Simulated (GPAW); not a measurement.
Records of electronic-structure calculations.

### P on a C site in C monolayer: the P K absorption edge

The cell holds 18 atoms: 1 P and 17 C. Its edges and angles: a = 7.380 Å, b = 7.380 Å, c = 10.400 Å, α = 90.0°, β = 90.0°, γ = 120.0°. It derives from C. P on a C site, neutral, in a 18-site supercell of C monolayer, atoms relaxed. Vacuum lies along c.

```yaml
method: X-ray absorption from dipole matrix elements to empty bands, plane-wave PAW PBE (and 2 further levels or steps)
program: GPAW 26.7.0
settings_of_one_run: absorber element P, edge K, core hole XCH, cutoff 400 eV, 4×4×1 k-mesh, smearing width 0.1 eV, collinear spin, charge keyword -1 e, hole distance 7.38 Å, k mesh spectrum 5×5×1, empty bands 139, core width tabulated 0.53 eV, starting moments on P, summing to 0.5 μB
cost: 7 runs, 21 min in all on 4 MPI ranks of Arm Neoverse V2, shared host (the runs of this entry)
notes: The first peak sits at the Fermi energy, where the partly filled level is cut, so its height is uncertain.
absorber_and_edge: P K, atom 1 of the ground-state input (counted from 1)
surroundings: 3 C at 1.60 Å (trigonal planar; the defect atom itself)
highest_intensity_below_16_ev: 3.8 eV above the zero, height 3.50
photon_energy_of_the_zero_spin_polarised_hole_raw: 2141.0 eV (uncertain by a few eV)
```

The P K edge of atom 1, with 3 C at 1.60 Å (trigonal planar; the defect atom itself), has its highest intensity of the first 16 eV at 3.8 eV above the zero, near 2145 eV in photon energy (uncertain by a few eV), 3.5 times the mean level of the first 19 eV (Gaussian full width 0.9 eV up to 4 eV, rising linearly to 3.5 eV at 25 eV). The C K spectra of the 2 sites differ in shape by up to 24 % r.m.s. after the best shift, and their zeros spread over 0.09 eV.

[Logs are printed without paths, hosts, clocks, repeated set-up lines and the standing remarks that a program may print on its own settings, such as how far it seeks lower states.]

[Hosts, paths, dates, database ids (printed as entryN), source tags and the programs' standing remarks are cut or masked in the printed files.]

[Lists of maxima count a maximum above −3 eV only where it reaches 4 % of the highest in the window and stands out from its surroundings by 2 % of it (1.5 % where it reaches 55 %); shoulders and weaker maxima are passed over, and of the rest the first, up to two pre-edge ones and the few strongest are named.]
